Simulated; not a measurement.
# CCH3 on Al(110), ontop start, 2x2 cell: work function, bands and core levels

Aim: how the adsorbate changes the work function, the valence spectrum and the core levels in CCH3 on Al(110), ontop start, 2x2 cell.

Main program and level: unnamed code; DFT, PBE, plane-wave PAW, default files, scalar-relativistic.

Most raw output is cut from this account.

## (1) The starting structure

The cell holds 5 atoms: 5 Al. Its edges and angles: a = 4.040 Å, b = 2.857 Å, c = 20.713 Å, α = 90.0°, β = 90.0°, γ = 90.0°. It derives from Al. Vacuum lies along c.

Coordinates:

```cif
data_structure
_symmetry_space_group_name_H-M 'P 1'
_symmetry_Int_Tables_number 1
_cell_length_a 4.0400
_cell_length_b 2.8567
_cell_length_c 20.7134
_cell_angle_alpha 90.000
_cell_angle_beta 90.000
_cell_angle_gamma 90.000
_cell_volume 239.06
loop_
_atom_site_label
_atom_site_type_symbol
_atom_site_fract_x
_atom_site_fract_y
_atom_site_fract_z
_atom_site_occupancy
Al1 Al 0.00000 0.00000 0.63792 1
Al2 Al 0.50000 0.50000 0.56896 1
Al3 Al 0.00000 0.00000 0.50000 1
Al4 Al 0.50000 0.50000 0.43104 1
Al5 Al 0.00000 0.00000 0.36208 1
```

## (2) The clean face

The clean face is the reference for what the added atoms change.

input.yaml reads:

```yaml
crystal:
  lattice:
    - [4.04, 0.0, 0.0]
    - [0.0, 2.856711396, 0.0]
    - [0.0, 0.0, 20.713422792]
  atoms:
    - { symbol: Al, position: [0.0, 0.0, 0.637915951] }
    - { symbol: Al, position: [0.5, 0.5, 0.568957975] }
    - { symbol: Al, position: [0.0, 0.0, 0.5] }
    - { symbol: Al, position: [0.5, 0.5, 0.431042025] }
    - { symbol: Al, position: [0.0, 0.0, 0.362084049] }
kpoints:
  mp_grid: { grid: [10, 14, 1] }
scf:
  occupations: { method: fermi_dirac, width: 0.05 }
  n_extra_bands: 12
hamiltonian:
  xc: pbe
  pseudopotentials: { kind: paw }
output:
  forces: true
  write_potential: true
  volumetric_format: []
  dos:
    projected: true
    de: 0.05
    e_range: [-30, 12]
    method: { smearing: { sigma: 0.1, scheme: gaussian } }
efield:
  axis: 3
  dipole_correction: true
relax:
  f_tol: 0.03
  max_steps: 50
  constraints: [{ sites: [2, 3, 4] }]
```

Started as:

```
> dft run input.yaml --threads 4 --pin off --max-ram 12288MiB --backend cpu --events-out ev --progress --plain --runs-dir out
```

Elapsed: 6.1 s, on 4 threads of Intel Xeon 6975P-C (Granite Rapids), shared host; peak memory 0.65 GiB.

Relaxation path:

```tsv
step	energy less that of the first step (eV)	largest force component (eV/Å)
1	0.0000	0.2312
2	-0.0078	0.0722
3	-0.0094	0.0092
```

The run keeps the 4 symmetry operations that it works with, so distortions that break them were not tested.

The atoms that moved most (Å):

```tsv
atom	dx	dy	dz	length
Al1	0.000	0.000	-0.080	0.080
Al2	0.000	0.000	-0.008	0.008
```

Final coordinates:

```xyz
5
Lattice="4.0400 0.0000 0.0000 0.0000 2.8567 0.0000 0.0000 0.0000 20.7134" Properties=species:S:1:pos:R:3
Al    0.0000    0.0000   13.1337
Al    2.0200    1.4284   11.7776
Al    0.0000    0.0000   10.3567
Al    2.0200    1.4284    8.9284
Al    0.0000    0.0000    7.5000
```

Numbers from this step:

| Quantity | Value |
| --- | --- |
| free energy | -2686.1293 eV |
| energy at zero smearing | -2686.1239 eV |
| smearing term TS | 0.01087 eV |
| Fermi energy | 0.2541 eV |
| symmetry operations | 4 |
| zero of energy | Fermi level |
| share of occupied states in no projected shell | 0.0158 of the occupied states in the window |
| DOS at the Fermi level | 1.192 states/eV/cell |
| work function, upper face | 3.951 eV |
| work function, lower face | 3.938 eV |

The DOS has structure finer than the step of the table below, so its rows give means over 0.5 eV, whole bins alone (the curve runs from -12.4 to 5.72 eV). Peaks (eV: height): total -3.17: 2.92, -1.77: 2.68, 0.53: 3.32, 1.12: 3.38, 2.12: 3.90, 4.53: 4.38, 5.33: 5.05; Al 3p 0.53: 2.26, 1.12: 2.27, 2.02: 2.81, 3.02: 2.24, 3.42: 2.22, 4.03: 2.32, 4.53: 2.33; Al 3s -4.88: 0.975, -4.17: 0.858, -3.48: 0.871, -3.17: 0.919, 0.23: 0.877, 0.53: 0.883, 1.12: 0.917.

The DOS by E, zero at the Fermi level; means over each step; values in states/eV/cell:

```tsv
E (eV)	total	Al 3p	Al 3s
-11.5	0	0	0
-11.0	0.00819	0.00157	0.00660
-10.5	0.390	0.121	0.269
-10.0	0.514	0.244	0.269
-9.5	0.430	0.240	0.189
-9.0	0.751	0.439	0.310
-8.5	0.990	0.581	0.406
-8.0	0.945	0.574	0.368
-7.5	1.10	0.695	0.400
-7.0	0.945	0.613	0.329
-6.5	1.00	0.641	0.357
-6.0	1.64	1.02	0.615
-5.5	1.49	0.896	0.585
-5.0	1.60	0.968	0.620
-4.5	1.48	0.868	0.599
-4.0	1.45	0.907	0.523
-3.5	1.75	1.11	0.609
-3.0	2.20	1.53	0.630
-2.5	2.03	1.50	0.489
-2.0	2.29	1.75	0.503
-1.5	2.05	1.47	0.531
-1.0	1.90	1.27	0.566
-0.5	2.37	1.66	0.614
0.0	1.83	1.15	0.590
0.5	3.04	2.05	0.831
1.0	2.79	1.87	0.763
1.5	2.21	1.57	0.487
2.0	3.09	2.19	0.600
2.5	2.43	1.61	0.542
3.0	2.96	1.94	0.574
3.5	3.31	2.01	0.603
4.0	3.69	2.05	0.570
4.5	3.90	1.97	0.560
5.0	4.41	1.94	0.454
```

The planar mean, electrostatic potential oscillates, so the rows of the table below give means over windows of 1 Å about each position, cut where the curve ends. Its maxima inside the range that stand out by 2 % of the span (Å: eV): 8.9: -4.24, 10.4: -4.28, 11.8: -4.38. Its minima: 8.2: -5.26, 9.6: -5.28, 11.1: -5.35, 12.5: -5.78.

From the Fermi level. Table of planar mean, electrostatic potential by z; means over each step:

```tsv
z (Å)	planar mean, electrostatic potential (eV)
0	3.94
1	3.94
2	3.94
3	3.94
4	3.93
5	3.84
6	2.87
7	-1.98
8	-4.72
9	-4.54
10	-4.75
11	-4.95
12	-4.91
13	-4.35
14	0.0446
15	3.50
16	3.91
17	3.95
18	3.95
19	3.95
20	3.95
```

The spectra weight each projected shell by its atomic cross section (Dirac–Hartree–Slater) and angular factor, for linear light with the analyser at 0° from the polarisation. Broadening, on top of any smearing of the DOS itself: a Gaussian of 0.6 eV and a Lorentzian of 0.05 eV plus 0 times the binding energy (full widths), Fermi edge at 77 K. Each atom is damped by exp[−depth/(λ cos θ)], θ = 0° from the normal, λ from the universal curve. Curves are cut 10 eV under the photon energy, above any shell that the free atom's threshold puts out of reach, or at the lower edge of the window: 11.2 eV at 21.2 eV, 12.4 eV at 150 eV, 12.4 eV at 1486.7 eV and 12.4 eV at 5414.7 eV. Dipole terms alone, which is rough above 3 keV; no background, satellites or final-state effects.

How the area divides among the shells (%):

```tsv
shell	21.2 eV	150 eV	1486.7 eV	5414.7 eV
Al 3s	81.9	47.7	87.5	97.0
Al 3p	18.1	52.3	12.5	3.0
```

Cross sections used, in Mb an electron:

```tsv
shell	21.2 eV	150 eV	1486.7 eV	5414.7 eV
Al 3s	0.15	0.028	3.5e-4	1.3e-5
Al 3p	0.070	0.018	4.0e-5	4.4e-7
```

The DOS rests on a finite mesh, so a small value at the Fermi level is uncertain. At the Fermi level the DOS is 1.19 states/eV a cell, and on the broadened curves Al 3p holds 66 % of the total there.

## (3) Relaxing the atoms

System of this step: Al20H3C2. The cell holds 25 atoms: 3 H, 2 C and 20 Al. Cell: a = 8.080 Å, b = 5.713 Å, c = 24.543 Å, α = 90.0°, β = 90.0°, γ = 90.0°. It derives from Al. How the cell was made: adsorbate; added: CCH3; site: ontop; coverage 0.25 monolayer; cell: 2x2; on one face. Regions: ad, 5 atoms (3 H and 2 C); L1, 4 atoms (4 Al); L2, 4 atoms (4 Al); L3, 4 atoms (4 Al); rest, 8 atoms (8 Al). Vacuum lies along c.

The cut or typed positions aren't at rest, and spectra shift with geometry, so the relaxation comes first. 12 atoms are held to stand for the bulk. A dipole correction cancels the field between unlike faces.

input.yaml reads:

```yaml
crystal:
  lattice:
    - [8.08, 0.0, 0.0]
    - [0.0, 5.713422792, 0.0]
    - [0.0, 0.0, 24.543422792]
  atoms:
    - { symbol: H, position: [0.128570367, 0.0, 0.69441915] }
    - { symbol: H, position: [0.937966028, 0.155773524, 0.69441915] }
    - { symbol: H, position: [0.939065957, 0.844226476, 0.69441915] }
    - { symbol: C, position: [0.001267117, 0.0, 0.678936387] }
    - { symbol: C, position: [0.001198406, 0.0, 0.617820217] }
    - { symbol: Al, position: [0.0, 0.0, 0.538369196] }
    - { symbol: Al, position: [0.5, 0.0, 0.538369196] }
    - { symbol: Al, position: [0.0, 0.5, 0.538369196] }
[... 13 atom lines left out ...]
    - { symbol: Al, position: [0.0, 0.0, 0.30558085] }
    - { symbol: Al, position: [0.5, 0.0, 0.30558085] }
    - { symbol: Al, position: [0.0, 0.5, 0.30558085] }
    - { symbol: Al, position: [0.5, 0.5, 0.30558085] }
kpoints:
  mp_grid: { grid: [4, 6, 1] }
scf:
  occupations: { method: fermi_dirac, width: 0.05 }
  n_extra_bands: 19
hamiltonian:
  xc: pbe
  pseudopotentials: { kind: paw }
output:
  forces: true
  write_potential: true
  volumetric_format: []
efield:
  axis: 3
  dipole_correction: true
relax:
  f_tol: 0.03
  max_steps: 45
  constraints: [{ sites: [13, 14, 15, 16, 17, 18, 19, 20, 21, 22, 23, 24] }]
```

The job ended after 4.1 min (4 threads; peak memory 2 GiB; 16 min of CPU time).

Relaxation path (22 of 30):

```tsv
step	energy less that of the first step (eV)	largest force component (eV/Å)
1	0.0000	1.6596
2	-0.1759	0.9423
4	-0.2116	0.0742
5	-0.2118	0.0307
7	-0.2119	0.0124
8	-0.2123	0.0586
9	-0.2147	0.1042
11	-0.2793	0.3967
12	-0.4113	0.7131
13	-0.7002	1.2591
15	-1.5999	0.5250
16	-1.7787	0.4287
18	-1.9797	0.1896
19	-2.0226	0.1361
20	-2.0645	0.1504
22	-2.2964	0.4408
23	-2.4661	0.1773
24	-2.5135	0.1446
26	-2.5724	0.1764
27	-2.5853	0.1103
29	-2.5884	0.0164
30	-2.5884	0.0159
```

The atoms that moved most (Å):

```tsv
atom	dx	dy	dz	length
H3	-1.586	-1.420	-1.633	2.683
H2	-1.574	-1.431	-1.633	2.682
C4	-1.446	-1.427	-1.412	2.474
H1	-1.727	-1.428	-0.984	2.447
C5	-0.797	-1.428	-1.294	2.085
Al13	0.074	0.000	0.348	0.356
Al6	0.143	0.128	-0.072	0.205
Al8	0.142	-0.128	-0.072	0.204
```

Numbers from this step:

* free energy: -11293.9629 eV
* energy at zero smearing: -11293.9261 eV
* smearing term TS: 0.07370 eV
* Fermi energy: -0.1044 eV
* symmetry operations: 1
* work function, upper face: 3.716 eV
* work function, lower face: 3.923 eV

The relaxation ends 104 meV an atom lower, with a largest force component of 0.016 eV/Å on the free atoms. For the work function, upper face, step 2 gave 3.95 eV; this run, with 25 atoms, gives 3.72 eV (-6 %).

## (4) Layer-resolved bands, DOS and potential

This is the main run. States are solved along the surface zone's path and weighed by where they lie along the normal, since photoemission sees the top layers. The cell holds 4 small cells, so the bands are unfolded.

input.yaml reads:

```yaml
crystal:
  lattice:
    - [8.08, 0.0, 0.0]
    - [0.0, 5.713422792, 0.0]
    - [0.0, 0.0, 24.543422792]
  atoms:
    - { symbol: H, position: [-0.0851150635, -0.2499983744, 0.6543156506] }
    - { symbol: H, position: [0.7431802543, -0.0947176353, 0.6278983718] }
    - { symbol: H, position: [0.7427773406, 0.5956118317, 0.6278867684] }
    - { symbol: C, position: [-0.1777091781, -0.2497518041, 0.6214062224] }
    - { symbol: C, position: [-0.0974112887, -0.2499218252, 0.5651068969] }
    - { symbol: Al, position: [0.0176611127, 0.0224329829, 0.5354310968] }
    - { symbol: Al, position: [0.4903361926, 0.0023925457, 0.5344360383] }
    - { symbol: Al, position: [0.0176240577, 0.4776664627, 0.5354418851] }
[... 13 atom lines left out ...]
    - { symbol: Al, position: [0.0, 0.0, 0.30558085] }
    - { symbol: Al, position: [0.5, 0.0, 0.30558085] }
    - { symbol: Al, position: [0.0, 0.5, 0.30558085] }
    - { symbol: Al, position: [0.5, 0.5, 0.30558085] }
kpoints:
  mp_grid: { grid: [6, 8, 1] }
scf:
  occupations: { method: fermi_dirac, width: 0.05 }
  n_extra_bands: 29
hamiltonian:
  xc: pbe
  pseudopotentials: { kind: paw }
output:
  forces: true
  write_potential: true
  volumetric_format: []
  efg: { contact_densities: true }
  dos:
    projected:
      site_lists:
        adsorbate: [0, 1, 2, 3, 4]
        layer_1: [5, 6, 7, 8]
        layer_2: [9, 10, 11, 12]
        layer_3: [13, 14, 15, 16]
        other_layers: [17, 18, 19, 20, 21, 22, 23, 24]
    de: 0.05
    e_range: [-30, 12]
    method: { smearing: { sigma: 0.15, scheme: gaussian } }
  eigenstates:
    kpoints:
      - [0.0, 0.0, 0.0]
      - [-0.125, 0.0, 0.0]
      - [-0.25, 0.0, 0.0]
      - [-0.375, 0.0, 0.0]
      - [0.5, 0.0, 0.0]
      - [0.375, 0.0, 0.0]
      # [... 9 more points ...]
      - [0.0, -0.2, 0.0]
      - [0.0, -0.1, 0.0]
    e_range: [-8.0, 4.0]
    unfold:
      supercell_matrix: [[2, 0, 0], [0, 2, 0], [0, 0, 1]]
      layers:
        axis: 3
        edges: [0.142604, 0.421904, 0.422004, 0.550174, 0.550274, 0.81729]
efield:
  axis: 3
  dipole_correction: true
```

It took 59 s on 4 threads; peak memory 3 GiB; 3.8 min of CPU time.

Numbers from this step:

```
free energy                                    : -11293.8890 eV
energy at zero smearing                        : -11293.8488 eV
smearing term TS                               : 0.08049 eV
Fermi energy                                   : -0.1478 eV
share of occupied states in no projected shell : 0.0144 of the occupied states in the window
DOS at the Fermi level                         : 9.681 states/eV/cell
work function, upper face                      : 3.749 eV
work function, lower face                      : 3.955 eV
```

A(k,E), total over k along the path and E. Zero: Fermi level.

Values in eV⁻¹, 12 rows by 16 columns, each cell a mean:
```
1.35 1.35 1.92 1.41 1.62 1.64 1.81 2.14 2.54 1.07 0.92 1.19 1.56 1.15 1.26 1.12
0.27 0.44 1.51 1.25 1.63 1.72 1.26 2.55 1.50 1.47 1.23 0.91 1.44 1.62 0.59 0.28
0.44 0.58 0.79 1.33 1.18 1.46 1.95 1.56 2.18 1.66 1.75 1.60 1.25 1.95 0.97 0.59
1.23 1.22 1.22 0.70 0.74 1.85 1.80 1.26 1.63 1.65 1.28 1.58 1.25 1.17 0.90 1.08
0.40 0.30 0.62 1.87 2.27 1.73 1.35 0.91 0.62 1.83 1.48 1.25 1.84 0.80 0.32 0.40
0.40 0.42 0.64 1.10 0.83 1.27 1.25 0.61 0.68 1.50 2.00 1.63 1.92 0.78 0.74 0.49
0.90 1.36 1.02 0.96 1.13 0.88 1.02 0.87 1.08 1.10 1.85 1.89 1.42 0.99 0.63 0.77
0.93 0.44 1.13 1.17 0.85 0.43 0.66 1.03 0.57 0.65 1.87 2.65 1.09 0.75 0.97 0.95
0.65 0.69 0.79 0.18 0.18 0.19 0.79 0.93 1.43 1.40 1.17 2.03 1.15 0.71 0.79 0.80
0.78 1.37 0.60 0.26 0.37 0.85 0.36 1.03 0.61 1.39 1.39 0.54 1.38 1.17 0.70 0.47
1.25 1.13 1.09 1.15 1.04 0.58 0.75 1.28 2.23 1.28 0.64 0.58 1.36 1.45 1.56 1.48
1.24 0.65 0.11 0.12 0.12 0.31 0.70 0.69 0.15 0.09 0.08 0.09 0.17 1.46 0.93 0.83
```
Columns: k along the path (Å⁻¹) from 0 to 3.75 (not evenly spaced); rows upwards: E (eV) from -7.7 to 3.7.

A(k,E), top over k along the path and E. Zero: Fermi level.

Values in eV⁻¹, 12 rows by 16 columns, each cell a mean:
```
0.42 0.39 0.61 0.58 0.52 0.37 0.26 0.21 0.35 0.22 0.19 0.26 0.25 0.19 0.27 0.34
0.09 0.13 0.30 0.34 0.34 0.23 0.14 0.24 0.14 0.20 0.20 0.18 0.25 0.22 0.11 0.10
0.11 0.12 0.10 0.14 0.13 0.14 0.22 0.18 0.20 0.21 0.26 0.19 0.15 0.19 0.20 0.14
0.22 0.25 0.18 0.10 0.10 0.15 0.16 0.17 0.23 0.19 0.11 0.19 0.15 0.11 0.15 0.19
0.10 0.07 0.11 0.20 0.20 0.16 0.12 0.13 0.08 0.13 0.16 0.17 0.15 0.13 0.09 0.09
0.09 0.07 0.14 0.15 0.15 0.16 0.18 0.14 0.12 0.13 0.18 0.17 0.17 0.16 0.17 0.12
0.20 0.27 0.18 0.11 0.13 0.20 0.19 0.14 0.20 0.24 0.18 0.15 0.20 0.16 0.13 0.18
0.13 0.09 0.18 0.24 0.21 0.12 0.09 0.16 0.10 0.07 0.16 0.20 0.13 0.14 0.13 0.13
0.11 0.11 0.09 0.07 0.08 0.07 0.13 0.10 0.12 0.15 0.11 0.12 0.12 0.10 0.14 0.13
0.15 0.19 0.16 0.14 0.14 0.19 0.16 0.14 0.14 0.15 0.16 0.14 0.17 0.18 0.15 0.13
0.44 0.42 0.41 0.42 0.41 0.39 0.40 0.49 0.52 0.49 0.48 0.49 0.46 0.44 0.43 0.43
0.10 0.05 0.04 0.06 0.06 0.08 0.11 0.08 0.06 0.04 0.05 0.06 0.08 0.12 0.10 0.11
```
Columns: k along the path (Å⁻¹) from 0 to 3.75 (not evenly spaced); rows upwards: E (eV) from -7.7 to 3.7.

A(k,E), middle over k along the path and E. Zero: Fermi level.

Ten even steps from '_' (0.01 eV⁻¹) to '@' (2.17 eV⁻¹), each cell a mean:
```
__..::__......______::....::::::**__##==......__......__::::__::....______
..____..==....______::..::--::--..--##==::::..........::..::..::::........
________....::____....::--..::....@@..--....::..__......--..--..==________
________..==..::::::::==::::::..**..**..==--::==::..........--..__________
______..______--......::::....++::::--**..::....::::..::__....++....______
......______--..........----++==__--..----==::..::::--....--..==..........
............::__......__..**--__==......**..::....::::::::..==............
..__________..::......--++..::::::..____..==--::..____::::..--________....
____________..--==++**==--::::--......____==::==::::..------::..__________
__________..__::--::......==--..__..____....**::==----::..++....__________
________..__....__......--::::::..__....__..::++::==::--==--__..........__
..........__::__--------..__==....__::::::..::--::--++..++..::______......
____::::..::__::......__....__......______....--**::::**....__::..________
....______....::........______::......________..::##--++..__..__::::......
..______....==....______________::..__......::----==##::--____..______....
..____......__________________::--__::::::--::....++**....--____......__..
......::__--________________::____..--::..____..**::..++....--..____......
____--::--______________....______++______..--**..____..==__::::::________
..::____::::....__......________::__==++++**--..________----__::::::::....
::..__--______......__________..____--::::..______________==::__::::::::::
::..--________________________..__--________________________++--____::::::
__----____________________....__::____________________________==++..______
```
Columns: k along the path (Å⁻¹) from 0 to 3.75 (not evenly spaced); rows upwards: E (eV) from -7.7 to 3.7.

A(k,E), bottom over k along the path and E. Zero: Fermi level.

Values in eV⁻¹, 12 rows by 16 columns, each cell a mean:
```
0.65 0.59 0.71 0.41 0.55 0.74 0.89 1.06 1.24 0.52 0.45 0.57 0.80 0.54 0.62 0.55
0.12 0.18 0.72 0.56 0.78 0.85 0.68 1.28 0.77 0.77 0.62 0.43 0.71 0.82 0.25 0.12
0.21 0.28 0.39 0.68 0.57 0.76 0.97 0.74 1.07 0.87 0.95 0.95 0.68 1.01 0.49 0.30
0.65 0.63 0.60 0.35 0.39 0.96 0.91 0.57 0.77 0.86 0.74 0.85 0.63 0.59 0.46 0.57
0.18 0.14 0.32 0.96 1.18 0.88 0.69 0.51 0.33 0.91 0.72 0.61 1.04 0.35 0.13 0.18
0.18 0.20 0.28 0.52 0.37 0.52 0.55 0.24 0.31 0.73 0.99 0.78 0.92 0.37 0.35 0.23
0.44 0.65 0.48 0.40 0.45 0.36 0.45 0.40 0.49 0.43 0.86 0.96 0.60 0.47 0.31 0.38
0.46 0.20 0.56 0.53 0.39 0.18 0.27 0.51 0.25 0.32 0.92 1.34 0.47 0.35 0.48 0.47
0.32 0.33 0.35 0.05 0.05 0.07 0.37 0.43 0.73 0.71 0.55 0.88 0.56 0.33 0.38 0.40
0.35 0.66 0.23 0.06 0.13 0.38 0.10 0.45 0.27 0.61 0.54 0.14 0.64 0.54 0.28 0.19
0.43 0.36 0.38 0.43 0.37 0.10 0.18 0.41 0.78 0.33 0.04 0.02 0.40 0.58 0.62 0.54
0.62 0.30 0.03 0.03 0.03 0.11 0.33 0.28 0.03 0.02 0.01 0.01 0.04 0.63 0.46 0.42
```
Columns: k along the path (Å⁻¹) from 0 to 3.75 (not evenly spaced); rows upwards: E (eV) from -7.7 to 3.7.

(Part 1 of 3 ends here.)

[Logs are printed without paths, hosts, clocks, repeated set-up lines and the standing remarks that a program may print on its own settings, such as how far it seeks lower states.]

[Hosts, paths, dates, database ids (printed as entryN), source tags and the programs' standing remarks are cut or masked in the printed files.]

[Maps of the electrostatic potential energy from the program leave out the sawtooth potential of an applied field or a dipole correction, so their vacuum need not be flat; work functions include it.]
